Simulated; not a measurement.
**Cs2PdO2 (model structure): optical spectrum from first principles**

Aim: the dielectric function of Cs2PdO2 (model structure), and the optical constants that follow from it. The cell was made here by substitution or stacking, whether or not such a phase is known. It was built so: All Ni replaced by Pd and Rb replaced by Cs in the I4/mmm structure of Rb2NiO2.

Method: DFT, PBE, plane-wave PAW, default files, scalar-relativistic, independent-particle optical response without local fields.

### Step 1. Starting point

It takes space group I4/mmm (No. 139, tetragonal). The conventional cell has a = 4.505 Å, b = 4.505 Å, c = 14.217 Å, α = 90.00°, β = 90.00°, γ = 90.00°. Nearest to Cs lie 5 O at 3.10 to 3.21 Å. Nearest to Pd lie 2 O at 1.81 Å. Nearest to O lie 1 Pd at 1.81 Å and 5 Cs at 3.10 to 3.21 Å. All Ni replaced by Pd and Rb replaced by Cs in the I4/mmm structure of Rb2NiO2. Farther neighbours and most contacts between anions are not listed.

### Step 2. Relaxation

The structure was built or cut out here, so it is relaxed before any spectrum is computed.

This step: DFT, PBE, plane-wave PAW, default files, scalar-relativistic, relaxation.

File input.yaml:

```yaml
crystal:
  lattice:
    - [-2.25269267, 2.25269267, 7.10847284]
    - [2.25269267, -2.25269267, 7.10847284]
    - [2.25269267, 2.25269267, -7.10847284]
  atoms:
    - { symbol: Cs, position: [0.6549, 0.6549, 0.0] }
    - { symbol: Cs, position: [0.3451, 0.3451, 0.0] }
    - { symbol: Pd, position: [0.0, 0.0, 0.0] }
    - { symbol: O, position: [0.8727, 0.8727, 0.0] }
    - { symbol: O, position: [0.1273, 0.1273, 0.0] }
kpoints:
  mp_grid: { grid: [7, 7, 7] }
scf:
  occupations: { method: fermi_dirac, width: 0.05 }
hamiltonian:
  xc: pbe
  pseudopotentials: { kind: paw }
output:
  forces: true
  stress: true
relax:
  f_tol: 0.02
  max_steps: 50
  cell: {}
```

Started as:

```bash
$ dft run input.yaml --threads 2 --pin off --max-ram 5120MiB --backend cpu --events-out ev --progress --plain --runs-dir out
```

Numbers of over 12 decimals in the logs are rounded to 6 here.

The program printed:

```text
basis.fft_grid_basis auto: the FFT boxes are laid along the combinations [[1, 0, 1], [0, 1, 1], [0, 0, 1]] of the cell's own vectors, 4.505, 4.505 and 7.790 Å long. The dense box has 32×32×54 points. Along the cell's own vectors, as sized, it would have 54×54×54, 2.85 times as many. Of the 16 symmetry operations that the crystal satisfies within crystal.symmetry.tolerance (time reversal apart; of a slab, those that k [...]
Engine: dft, x86_64-unknown-linux-gnu
Pseudopotentials: kind: paw
Pseudopotential: Cs, paw, valence charge 9, recommended cutoff 420 eV (normal), Cs.paw
Pseudopotential: Pd, paw, valence charge 18, recommended cutoff 420 eV (normal), Pd.paw
Pseudopotential: O, paw, valence charge 6, recommended cutoff 420 eV (normal), O.paw
Functional definition: PBE
  parameter kappa = 0.804
  parameter beta = 0.066725
  exchange = pbe_x(kappa = kappa, mu = beta*pi^2/3)
  correlation = pbe_c(beta = beta)
Crystal: 5 atoms, lattice volume = 144.291 Å³
Basis set: ecut = 420 eV, 2815 PW (Γ), FFT grids on a1+a3, a2+a3, a3, exchange–correlation on 64×64×108 points (8 copies of the dense FFT grid, shifted against one another)
Bands: 29, of which v1, the nominal top of the filled ones, is band 24 counted from 1 (23 counted from 0)
Symmetry: 16 space group operations
Space group: I4/mmm (ITA 139), of the structure as read, at distance tolerance 5.2e-5 Å
k-points: 40 of 343
Non-local potential: Cs, projectors of the file, l = 0: 3, l = 1: 2, l = 2: 2, l = 3: 2
Non-local potential: Pd, projectors of the file, l = 0: 2, l = 1: 2, l = 2: 2, l = 3: 1
Non-local potential: O, projectors of the file, l = 0: 2, l = 1: 2, l = 2: 1
PAW form: soft (Blöchl's): semilocal exchange-correlation on the pseudo side does not see the compensation charge
PAW one-centre angular grid: Cs, 194 points (default); XC on 64 Gauss nodes
PAW one-centre angular grid: Pd, 590 points (default); XC on 64 Gauss nodes
PAW one-centre angular grid: O, 110 points (default); XC on 64 Gauss nodes
Initial density: superposition of atomic densities (neutral atoms: chi_scale 0, normalization atom), corrected by the library's trained network
Initial wavefunctions: pseudopotential atomic-orbital guess
Functional: x = pbe(κ = 0.804, μ = 0.219515), c = pbe(β = 0.066725)
SCF iter   1: F=—  HF=-19448.321521 eV  |F-HF|=—  |Δ(HF+E_count)|=         —  Δρ=7.92e-3  dr2=7.89e-2  ethr=1.77e-3  ⟨swp⟩=6.8  Hψ=5552  notcnv=0
preconditioner: auto → LDOS  [metal: Δε(μ)=0.010 eV  Ē_g=9.480 eV  σ=0.050 eV  W_gap=0.05  n_scr=32 (ndim 8)  ℏωp=18.5 eV  f_vac=0.052  D(μ)=12.83/eV (n_scr^D=148)  β→1.0]
SCF iter   2: F=—  HF=-19448.317925 eV  |F-HF|=—  |Δ(HF+E_count)|=   3.60e-3  Δρ=6.04e-3  dr2=6.81e-2  ethr=1.64e-4  ⟨swp⟩=2.1  Hψ=2118  notcnv=0
SCF iter   3: F=—  HF=-19448.315587 eV  |F-HF|=—  |Δ(HF+E_count)|=   2.34e-3  Δρ=5.04e-3  dr2=5.11e-2  ethr=1.42e-4  ⟨swp⟩=1.4  Hψ=1175  notcnv=0
SCF iter   4: F=—  HF=-19448.314770 eV  |F-HF|=—  |Δ(HF+E_count)|=   8.17e-4  Δρ=4.27e-3  dr2=3.22e-2  ethr=1.06e-4  ⟨swp⟩=1.6  Hψ=1191  notcnv=0
SCF iter   5: F=—  HF=-19448.311413 eV  |F-HF|=—  |Δ(HF+E_count)|=   3.36e-3  Δρ=1.37e-3  dr2=5.26e-3  ethr=6.70e-5  ⟨swp⟩=2.7  Hψ=1859  notcnv=0
SCF iter   6: F=—  HF=-19448.311011 eV  |F-HF|=—  |Δ(HF+E_count)|=   4.02e-4  Δρ=6.95e-4  dr2=1.07e-3  ethr=1.10e-5  ⟨swp⟩=2.0  Hψ=1383  notcnv=0
SCF iter   7: F=—  HF=-19448.310919 eV  |F-HF|=—  |Δ(HF+E_count)|=   9.24e-5  Δρ=2.42e-4  dr2=1.37e-4  ethr=2.22e-6  ⟨swp⟩=2.1  Hψ=1563  notcnv=0
SCF iter   8: F=—  HF=-19448.310910 eV  |F-HF|=—  |Δ(HF+E_count)|=   8.72e-6  Δρ=5.85e-5  dr2=5.14e-6  ethr=2.85e-7  ⟨swp⟩=2.4  Hψ=1946  notcnv=0
SCF iter   9: F=—  HF=-19448.310890 eV  |F-HF|=—  |Δ(HF+E_count)|=   1.94e-5  Δρ=1.07e-5  dr2=9.50e-8  ethr=2.08e-10  ⟨swp⟩=3.8  Hψ=5493  notcnv=0
SCF iter  10: F=-19448.310891 eV  HF=-19448.310891 eV  |F-HF|=1.16e-9  |Δ(HF+E_count)|=   1.42e-7  Δρ=1.93e-6  dr2=4.71e-9  ethr=1.98e-10  ⟨swp⟩=2.5  Hψ=4188  notcnv=0
SCF 1 converged in 10 iterations: F = -19448.310891 eV  dr2 = 4.71e-9
  greatest PAW one-centre occupation: 0.999 electrons in one spin orbital (limit 2), on the Pd atom at site 2 (counted from 0), in its partial waves of l = 0
relax step   1: F+E_penalty+E_count = -19448.31089063 eV  Δ(F+E_penalty+E_count) = +0.000e0 eV  max|allowed force component| = 1.569e0 eV/Å  Δτ_max = 0.0000 Å  P = +1.654 GPa  Ω = 144.291 Å³  (10 SCF iters, dr2 threshold 1.00e-7 eV, accepted)
Crystal: 5 atoms, lattice volume = 142.909 Å³
Basis set: ecut = 420 eV, 2799 PW (Γ), FFT grids on a1+a3, a2+a3, a3, exchange–correlation on 64×64×108 points (8 copies of the dense FFT grid, shifted against one another)
Initial density: handed on by an earlier stage of this run
Initial wavefunctions: those handed on with the density
iter 1 solved again at ethr=1.81e-3 eV; its pass at ethr=3.10e-3 eV (dr2=8.68e-1 eV) is discarded
SCF iter   1: F=—  HF=-19448.569922 eV  |F-HF|=—  |Δ(HF+E_count)|=         —  Δρ=1.68e-2  dr2=9.10e-1  ethr=1.81e-3  ⟨swp⟩=1.0  Hψ=6156  notcnv=0
preconditioner: auto → LDOS  [metal: Δε(μ)=0.047 eV  Ē_g=9.483 eV  σ=0.050 eV  W_gap=0.22  n_scr=32 (ndim 8)  ℏωp=18.6 eV  f_vac=0.063  D(μ)=13.77/eV (n_scr^D=164)  β→1.0]
SCF iter   2: F=—  HF=-19448.503056 eV  |F-HF|=—  |Δ(HF+E_count)|=   6.69e-2  Δρ=1.82e-2  dr2=6.41e-1  ethr=1.81e-3  ⟨swp⟩=3.2  Hψ=2390  notcnv=0
SCF iter   3: F=—  HF=-19448.417645 eV  |F-HF|=—  |Δ(HF+E_count)|=   8.54e-2  Δρ=1.26e-2  dr2=3.44e-1  ethr=1.34e-3  ⟨swp⟩=3.0  Hψ=2300  notcnv=0
SCF iter   4: F=—  HF=-19448.405117 eV  |F-HF|=—  |Δ(HF+E_count)|=   1.25e-2  Δρ=1.09e-2  dr2=2.40e-1  ethr=7.17e-4  ⟨swp⟩=1.0  Hψ=1160  notcnv=0
SCF iter   5: F=—  HF=-19448.381106 eV  |F-HF|=—  |Δ(HF+E_count)|=   2.40e-2  Δρ=3.61e-3  dr2=2.38e-2  ethr=4.99e-4  ⟨swp⟩=2.0  Hψ=1492  notcnv=0
SCF iter   6: F=—  HF=-19448.381742 eV  |F-HF|=—  |Δ(HF+E_count)|=   6.35e-4  Δρ=9.17e-4  dr2=1.41e-3  ethr=4.97e-5  ⟨swp⟩=2.1  Hψ=1709  notcnv=0
SCF iter   7: F=—  HF=-19448.381909 eV  |F-HF|=—  |Δ(HF+E_count)|=   1.67e-4  Δρ=3.19e-4  dr2=1.83e-4  ethr=2.93e-6  ⟨swp⟩=2.0  Hψ=2007  notcnv=0
SCF iter   8: F=—  HF=-19448.382048 eV  |F-HF|=—  |Δ(HF+E_count)|=   1.39e-4  Δρ=1.37e-4  dr2=3.13e-5  ethr=3.82e-7  ⟨swp⟩=2.0  Hψ=1848  notcnv=0
SCF iter   9: F=—  HF=-19448.382048 eV  |F-HF|=—  |Δ(HF+E_count)|=   5.34e-8  Δρ=4.81e-5  dr2=3.57e-6  ethr=6.53e-8  ⟨swp⟩=2.0  Hψ=1780  notcnv=0
SCF iter  10: F=-19448.382048 eV  HF=-19448.382048 eV  |F-HF|=7.40e-8  |Δ(HF+E_count)|=   7.49e-8  Δρ=1.16e-5  dr2=1.72e-7  ethr=1.04e-9  ⟨swp⟩=3.0  Hψ=5122  notcnv=0
SCF 2 converged in 10 iterations: F = -19448.382048 eV  dr2 = 1.72e-7
[...]
SCF iter   1: F=—  HF=-19448.446389 eV  |F-HF|=—  |Δ(HF+E_count)|=         —  Δρ=4.88e-3  dr2=1.24e-1  ethr=2.58e-4  ⟨swp⟩=1.4  Hψ=5880  notcnv=0
preconditioner: auto → LDOS  [metal: Δε(μ)=0.002 eV  Ē_g=9.416 eV  σ=0.050 eV  W_gap=0.01  n_scr=32 (ndim 8)  ℏωp=18.7 eV  f_vac=0.052  D(μ)=14.67/eV (n_scr^D=180)  β→1.0]
SCF iter   2: F=—  HF=-19448.435162 eV  |F-HF|=—  |Δ(HF+E_count)|=   1.12e-2  Δρ=6.61e-3  dr2=9.09e-2  ethr=2.58e-4  ⟨swp⟩=3.0  Hψ=2160  notcnv=0
SCF iter   3: F=—  HF=-19448.419367 eV  |F-HF|=—  |Δ(HF+E_count)|=   1.58e-2  Δρ=3.78e-3  dr2=3.48e-2  ethr=1.89e-4  ⟨swp⟩=3.0  Hψ=2096  notcnv=0
SCF iter   4: F=—  HF=-19448.417881 eV  |F-HF|=—  |Δ(HF+E_count)|=   1.49e-3  Δρ=3.41e-3  dr2=2.44e-2  ethr=7.26e-5  ⟨swp⟩=1.0  Hψ=1256  notcnv=0
SCF iter   5: F=—  HF=-19448.416040 eV  |F-HF|=—  |Δ(HF+E_count)|=   1.84e-3  Δρ=1.86e-3  dr2=5.95e-3  ethr=5.08e-5  ⟨swp⟩=1.2  Hψ=1266  notcnv=0
SCF iter   6: F=—  HF=-19448.415799 eV  |F-HF|=—  |Δ(HF+E_count)|=   2.41e-4  Δρ=1.13e-3  dr2=2.11e-3  ethr=1.24e-5  ⟨swp⟩=1.0  Hψ=1305  notcnv=0
SCF iter   7: F=—  HF=-19448.415590 eV  |F-HF|=—  |Δ(HF+E_count)|=   2.09e-4  Δρ=2.87e-4  dr2=1.34e-4  ethr=4.39e-6  ⟨swp⟩=2.7  Hψ=1858  notcnv=0
SCF iter   8: F=—  HF=-19448.415727 eV  |F-HF|=—  |Δ(HF+E_count)|=   1.37e-4  Δρ=6.81e-5  dr2=5.62e-6  ethr=2.80e-7  ⟨swp⟩=2.1  Hψ=1805  notcnv=0
SCF iter   9: F=-19448.415728 eV  HF=-19448.415728 eV  |F-HF|=1.36e-8  |Δ(HF+E_count)|=   1.18e-6  Δρ=1.21e-5  dr2=1.37e-7  ethr=1.04e-9  ⟨swp⟩=3.1  Hψ=5052  notcnv=0
SCF 3 converged in 9 iterations: F = -19448.415728 eV  dr2 = 1.37e-7
relax step   3: F+E_penalty+E_count = -19448.41572804 eV  Δ(F+E_penalty+E_count) = -3.368e-2 eV  max|allowed force component| = 1.739e-1 eV/Å  Δτ_max = 0.0960 Å  P = +0.336 GPa  Ω = 142.645 Å³  energy of the carried Pulay correction = +1.854e-3 eV  (9 SCF iters, dr2 threshold 5.00e-7 eV, accepted)
[...]
relax step   4: F+E_penalty+E_count = -19448.41754053 eV  Δ(F+E_penalty+E_count) = -1.812e-3 eV  max|allowed force component| = 2.697e-2 eV/Å  Δτ_max = 0.0099 Å  P = +0.083 GPa  Ω = 142.919 Å³  energy of the carried Pulay correction = +1.544e-3 eV  (8 SCF iters, dr2 threshold 5.00e-7 eV, accepted)
[...]
relax step   5: F+E_penalty+E_count = -19448.41763506 eV  Δ(F+E_penalty+E_count) = -9.453e-5 eV  max|allowed force component| = 1.443e-2 eV/Å  Δτ_max = 0.0029 Å  P = -0.018 GPa  Ω = 143.138 Å³  energy of the carried Pulay correction = +1.296e-3 eV  (8 SCF iters, dr2 threshold 1.95e-7 eV, accepted)
[...]
relax step   6: F+E_penalty+E_count = -19448.41771853 eV  Δ(F+E_penalty+E_count) = -8.347e-5 eV  max|allowed force component| = 1.416e-2 eV/Å  Δτ_max = 0.0032 Å  P = -0.033 GPa  Ω = 143.163 Å³  energy of the carried Pulay correction = +1.268e-3 eV  (10 SCF iters, accepted)
Basis set: ecut = 420 eV, 2791 PW (Γ), FFT grids on a1+a3, a2+a3, a3, exchange–correlation on 60×60×108 points (8 copies of the dense FFT grid, shifted against one another)
Initial wavefunctions: pseudopotential atomic-orbital guess (no wavefunctions were taken with the density)
iter 1 solved again at ethr=1.72e-7 eV; its pass at ethr=3.10e-3 eV (dr2=8.27e-5 eV) is discarded
SCF iter   1: F=—  HF=-19448.416487 eV  |F-HF|=—  |Δ(HF+E_count)|=         —  Δρ=3.71e-5  dr2=3.35e-7  ethr=1.72e-7  ⟨swp⟩=3.8  Hψ=8388  notcnv=0
preconditioner: auto → LDOS  [metal: Δε(μ)=0.002 eV  Ē_g=9.405 eV  σ=0.050 eV  W_gap=0.01  n_scr=32 (ndim 8)  ℏωp=18.6 eV  f_vac=0.051  D(μ)=14.09/eV (n_scr^D=172)  β→1.0]
SCF iter   2: F=—  HF=-19448.416548 eV  |F-HF|=—  |Δ(HF+E_count)|=   6.17e-5  Δρ=1.52e-5  dr2=1.81e-7  ethr=6.97e-10  ⟨swp⟩=2.9  Hψ=2294  notcnv=0
SCF iter   3: F=—  HF=-19448.416548 eV  |F-HF|=—  |Δ(HF+E_count)|=   3.01e-8  Δρ=4.08e-6  dr2=2.00e-8  ethr=3.78e-10  ⟨swp⟩=2.0  Hψ=1863  notcnv=0
SCF iter   4: F=—  HF=-19448.416548 eV  |F-HF|=—  |Δ(HF+E_count)|=   1.46e-9  Δρ=2.69e-6  dr2=1.30e-8  ethr=4.17e-11  ⟨swp⟩=2.3  Hψ=1826  notcnv=0
SCF iter   5: F=—  HF=-19448.416548 eV  |F-HF|=—  |Δ(HF+E_count)|=  8.51e-10  Δρ=2.12e-6  dr2=8.01e-9  ethr=2.72e-11  ⟨swp⟩=2.5  Hψ=1867  notcnv=0
SCF iter   6: F=—  HF=-19448.416548 eV  |F-HF|=—  |Δ(HF+E_count)|=  2.18e-10  Δρ=1.50e-6  dr2=4.78e-9  ethr=1.67e-11  ⟨swp⟩=1.0  Hψ=1160  notcnv=0
SCF iter   7: F=—  HF=-19448.416548 eV  |F-HF|=—  |Δ(HF+E_count)|=  1.38e-10  Δρ=1.07e-6  dr2=2.62e-9  ethr=9.97e-12  ⟨swp⟩=1.0  Hψ=1160  notcnv=0
SCF iter   8: F=—  HF=-19448.416548 eV  |F-HF|=—  |Δ(HF+E_count)|=  2.00e-10  Δρ=5.34e-7  dr2=6.15e-10  ethr=5.46e-12  ⟨swp⟩=1.0  Hψ=1160  notcnv=0
SCF iter   9: F=-19448.416548 eV  HF=-19448.416548 eV  |F-HF|=1.09e-11  |Δ(HF+E_count)|=  6.18e-11  Δρ=7.76e-8  dr2=6.04e-12  ethr=1.00e-12  ⟨swp⟩=3.0  Hψ=4865  notcnv=0
SCF 7 converged in 9 iterations: F = -19448.416548 eV  dr2 = 6.04e-12
relax step   7: F+E_penalty+E_count = -19448.41654823 eV  Δ(F+E_penalty+E_count) = +1.170e-3 eV  max|allowed force component| = 1.426e-2 eV/Å  Δτ_max = 0.0000 Å  P = -0.045 GPa  Ω = 143.163 Å³  stress off target by 4.91e-2 GPa  SCF on the basis re-selected at this cell (its energy is not comparable with the rows above)  (9 SCF iters)
basis re-selected at this cell: Δ(F+E_penalty+E_count) = +1.170e-3 eV, ΔP = -0.011 GPa vs the last step (what re-selecting the basis moved, of the pressure what is left beyond the Pulay correction that the steps carried, after the strain that the cell walked since its last selection, with what the two solves' SCF thresholds leave and, on support functions, any second-order correction that the steps lacked; it is no measure of the basis error at this ecutwfc). The dense FFT grid was sized anew with the basis: this SCF ran on 30×30×54 points, the steps before it on 32×32×54, so part of this shift can come from that change (see relax.cell in the input reference). [rest of the remark cut]
SCF converged after 9 iterations
Free energy (F): -19448.416548 eV
Harris-Foulkes:  -19448.416548 eV  (|F-HF|=1.09e-11)
Internal energy: -19448.309860 eV  (E = F + TS)
E sigma→0 (E₀):  -19448.363204 eV
Entropy (-TS):   -0.106688 eV (-21.338 meV/atom)
Fermi energy:    5.766655 eV
--- Per-component energies (eV) ---
  E_band       = -489.933680
  E_kinetic    = 1141.499468
  E_local      = -5128.545640  (includes V_loc(G=0)·N_el)
  E_nonlocal   = 372.504518
  E_hartree    = 2106.943097
  E_xc         = -663.534714
  E_vxc        = -650.727017  (∫ρ·V_xc dr)
  E_paw        = -14196.840916  (= ΣΔE_a)
  E_vpaw       = -438.556183  (= ΣTr[D̂ρ^β])
  E_aug_tail   = 0.004909  (compensation charges beyond the density's cutoff)
  E_ewald      = -3080.340581
  E_smearing   = -0.106688  (= −TS)
  E_closure    = -0.000000  (closes the sum)
  Σ components = -19448.416548   (vs F -19448.416548, Δ=0.00e0)
--- Forces (eV/Å), atoms counted from 1 ---
  atom   1  Cs    -0.00000000     0.00000000    -0.00114633
  atom   2  Cs     0.00000000     0.00000000     0.00114633
  atom   3  Pd     0.00000000     0.00000000     0.00000000
  atom   4  O      0.00000000    -0.00000000     0.01426163
  atom   5  O      0.00000000    -0.00000000    -0.01426163
  max |Σ_I F_I| component: 3.47e-18 eV/Å
--- Stress (GPa, compression-positive) ---
       -0.049148      -0.000000       0.000000
       -0.000000      -0.049148       0.000000
        0.000000       0.000000      -0.035561
  P = ⅓ Tr σ = -0.0446 GPa (-0.446 kbar)
--- Relaxed structure (6 steps of the walk, 6 accepted, 1 SCFs on fresh bases) ---
  F+E_penalty+E_count = -19448.41654823 eV   max|allowed force component| = 1.426e-2 eV/Å   (the final SCF, on the basis selected at the relaxed cell)
  cell:  # Å, volume = 143.1633 Å³
    - [-2.243500, 2.243500, 7.110821]
    - [2.243500, -2.243500, 7.110821]
    - [2.243500, 2.243500, -7.110821]
  atoms:
    - { symbol: Cs, position: [0.648629, 0.648629, 0] }
    - { symbol: Cs, position: [0.351371, 0.351371, 0] }
    - { symbol: Pd, position: [0, 0, 0] }
    - { symbol: O, position: [0.868780, 0.868780, 0] }
    - { symbol: O, position: [0.131220, 0.131220, 0] }
```

Run time: 43 s. Hardware: 2 threads of Intel Xeon Platinum 8259CL at 2.50GHz (Skylake/Cascade Lake), shared host; peak memory 0.55 GiB; 83 s of CPU time.

The steps of the relaxation:

| step | energy less that of the first step (eV) | largest force component (eV/Å) | pressure (GPa) | volume (Å³) |
| --- | --- | --- | --- | --- |
| 1 | 0.0000 | 1.5693 | 1.65 | 144.29 |
| 2 | -0.0712 | 0.4363 | 0.78 | 142.91 |
| 3 | -0.1048 | 0.1739 | 0.34 | 142.65 |
| 4 | -0.1066 | 0.0270 | 0.08 | 142.92 |
| 5 | -0.1067 | 0.0144 | -0.02 | 143.14 |
| 6 | -0.1068 | 0.0142 | -0.03 | 143.16 |
| 7* | -0.1057 | 0.0143 | -0.04 | 143.16 |

Relaxation steps marked * repeat the geometry before them on a plane-wave basis chosen anew for their cell, so energy and pressure can jump there.

The run keeps the 16 symmetry operations that it works with, so distortions that break them were not tested.

| conventional cell, symmetrised | before | after | change |
| --- | --- | --- | --- |
| a (Å) | 4.505 | 4.487 | -0.4 % |
| b (Å) | 4.505 | 4.487 | -0.4 % |
| c (Å) | 14.217 | 14.222 | +0.0 % |
| volume (Å³/atom) | 28.86 | 28.63 | -0.8 % |

The atoms that moved most (Å, as changes of fractional coordinates times the final cell):

| atom | dx | dy | dz | length |
| --- | --- | --- | --- | --- |
| Cs1 | 0.000 | 0.000 | -0.089 | 0.089 |
| Cs2 | 0.000 | 0.000 | 0.089 | 0.089 |
| O4 | 0.000 | 0.000 | -0.056 | 0.056 |
| O5 | 0.000 | 0.000 | 0.056 | 0.056 |

The relaxation ends with a largest force component of 0.014 eV/Å and a pressure of -0.04 GPa.

[end of part 1 of 2]

[Logs are printed without paths, hosts, clocks, repeated set-up lines and the standing remarks that a program may print on its own settings, such as how far it seeks lower states.]

[Hosts, paths, dates, database ids (printed as entryN), source tags and the programs' standing remarks are cut or masked in the printed files.]
